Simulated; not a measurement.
## free-standing triangular Co monolayer, spacing 2.8 A: exchange against strain, a fit and a prediction

One exchange coupling of free-standing triangular Co monolayer, spacing 2.8 A was computed for several values of in-plane strain. Fit a simple law to all rows but one, and predict the row left out.

Program: an electronic-structure code. Level of theory: LDA; plane-wave spin-polarised DFT, collinear, PAW, exchange couplings from one run's states; PAW set soft_1. Results are calculated unless marked as measured.

## 1. The starting structure

The cell holds 1 atom: 1 Co. Cell: a = 2.800 Å, b = 2.800 Å, c = 14.000 Å, α = 90.0°, β = 90.0°, γ = 120.0°. model lattice. Vacuum lies along c.

## 2. The reference run

Input file input.yaml:

```yaml
crystal:
  lattice:
    - [2.8, 0.0, 0.0]
    - [-1.4, 2.424871, 0.0]
    - [0.0, 0.0, 14.0]
  atoms:
    - { symbol: Co, position: [0.0, 0.0, 0.5], spin: 2.1 }
magnetization:
  spin_polarized: true
kpoints:
  mp_grid: { grid: [16, 16, 1] }
  band_path:
    path:
      - [0.0, 0.0, 0.0]
      - [0.5000000101, -1.35e-08, 0.0]
      - [0.3333333401, 0.3333333131, 0.0]
      - [0.0, 0.0, 0.0]
    npoints: 11
hamiltonian:
  xc: lda
  pseudopotentials: { kind: paw, paw: { folder: soft_1 }, xc_functional: pbe }
scf:
  occupations: { method: fermi_dirac, width: 0.1 }
  lower_state_search: "off"
output:
  write_bands: true
  eigenstates:
    nscf_kmesh: { grid: [26, 26, 1] }
    top_band: c18
    exchange_couplings: { magnetic: [{ species: Co }] }
checkpoint:
  read: ground.run
```

Launch:

```
> dft run input.yaml --threads 4 --pin off --max-ram 8192MiB --backend cpu --events-out ev --progress --plain --runs-dir out
```

Numbers of over 12 decimals in the logs are rounded to 6 here.

Log:

```text
[...]
k-point 0 ↑: bands = [... 5 lower, -4.4533, -4.2952, -4.2952, -3.7851, -3.7851, -1.2727, 2.3213, 3.4598, ... 1 higher]
  k-point 1 ↑: bands = [... 5 lower, -4.4325, -4.3190, -4.2589, -3.8552, -3.7919, -1.1197, 2.4174, 3.5641, ... 1 higher]
  k-point 2 ↑: bands = [... 5 lower, -4.3812, -4.3701, -4.1542, -4.0261, -3.8114, -0.6975, 2.7060, 3.8760, ... 1 higher]
  k-point 29 ↓: bands = [... 5 lower, -2.8232, -2.6968, -2.5106, -2.0584, 2.4962, 4.0900, 4.2328, 6.5196, ... 1 higher]
[key lines of the parts left out:]
SCF converged after 2 iterations
Magnetization: 2.0061 μB (9.5031 up, 7.4969 down)
Free energy (F): -5059.825733 eV
Fermi energy:    -2.233759 eV
```

Wall time 40 s (4 threads of Arm Neoverse V1, shared host); peak memory 0.91 GiB; 2.6 min of CPU time.

The state is ferromagnetic, the couplings are taken by the formula for constrained moments, and E = −Σ J_ij e_i·e_j over ordered pairs of unit vectors. The series follows the Co–Co pairs at 2.80 Å that are the strongest in this run. The other runs scale the plane of the sheet and the atoms with it by 1 + ε, without relaxing, and converge the same order anew.

## 3. The series

| strain ε (%) | J (meV) | mean-field temperature (K) | largest moment (μB) | cheapest rotation on the mesh | gap |
| --- | --- | --- | --- | --- | --- |
| -4 | 24.34 | 1164 | 2.03 | not negative | none |
| -2 | 22.57 | 1065 | 2.04 | not negative | none |
| -1 | ? | ? | ? | ? | ? |
| 0 | 21.12 | 984 | 2.06 | not negative | none |
| +1 | 20.44 | 949 | 2.06 | not negative | none |
| +2 | 19.75 | 915 | 2.07 | not negative | none |
| +4 | 18.28 | 846 | 2.10 | not negative | none |

The cheapest rotation is the lowest energy of a small turn of the moments; a negative one marks a state that is not the lowest by its couplings. Wanted: J at strain ε = -1 %.

## 4. The fit

J is a net of several terms, and no law is assured; as a first guess try a power of the distance, |J| ∝ d^(−n), a straight line of ln|J| against ln(1 + ε): ln|J| = a + b ln(1 + ε), with n = −b.

| x = ln(1 + ε) | y = ln\|J\| | x − x̄ | y − ȳ | fit |
| --- | --- | --- | --- | --- |
| -0.04082 | 3.192 | -0.0421 | 0.148 | 3.193 |
| -0.02020 | 3.117 | -0.0215 | 0.0724 | 3.120 |
| 0 | 3.050 | -0.00132 | 0.00598 | 3.049 |
| 0.009950 | 3.017 | 0.00863 | -0.0267 | 3.014 |
| 0.01980 | 2.983 | 0.0185 | -0.0611 | 2.979 |
| 0.03922 | 2.906 | 0.0379 | -0.138 | 2.911 |

With x̄ = 0.001325 and ȳ = 3.044, least squares gives b = Σ(x − x̄)(y − ȳ)/Σ(x − x̄)² = -3.519 and a = ȳ − b x̄ = 3.049. At x = -0.01005 the line gives y = 3.084, so J = 21.9 meV.

## 5. What came out

```
J predicted by the fit                     : 21.9 meV
J of the withheld run                      : 21.8 meV
mean-field temperature of the withheld run : 1022 K
largest moment of the withheld run         : 2.05 μB
its cheapest rotation and gap              : not negative, none
```

**Reading.** The fit predicts 21.9 meV, and the withheld run gave 21.8 meV: a miss of under 1 %. The line holds the rows used within 1 % of J. The mean exponent is n = 3.5; between neighbouring rows it runs from 3.3 to 4.0. In 7 of the 7 runs the program gave no Tyablikov temperature (low dimensional).

Caveats: Computed site moments are counted inside spheres whose size follows the cell. Atoms were strained with the cell and not relaxed. Temperatures are mean-field values for classical spins, which lie above the model's own transition. Against total energies, these couplings put the other orders at 172 meV («antiferro q=(0,1/2,0) +−», self-consistent 190) a magnetic atom above «ferro +» (free energies at a smearing of 0.1 eV; pairs out to 4.8 Å, the last 1 Å of which moves the sums by up to 3.5 meV; q in fractions of the reciprocal vectors of the smallest cell). The program's own search for lower states was off in the run that this rests on.

[Logs and program files are shortened in this print: banners, set-up blocks, solver, clock and traceback lines can be left out without a mark of their own.]

[Logs are printed without paths, hosts, clocks, repeated set-up lines and the standing remarks that a program may print on its own settings, such as how far it seeks lower states.]

[Hosts, paths, dates, database ids (printed as entryN), source tags and the programs' standing remarks are cut or masked in the printed files.]

[Where a cell is said to come from a database of computed structures, the database is the Materials Project.]
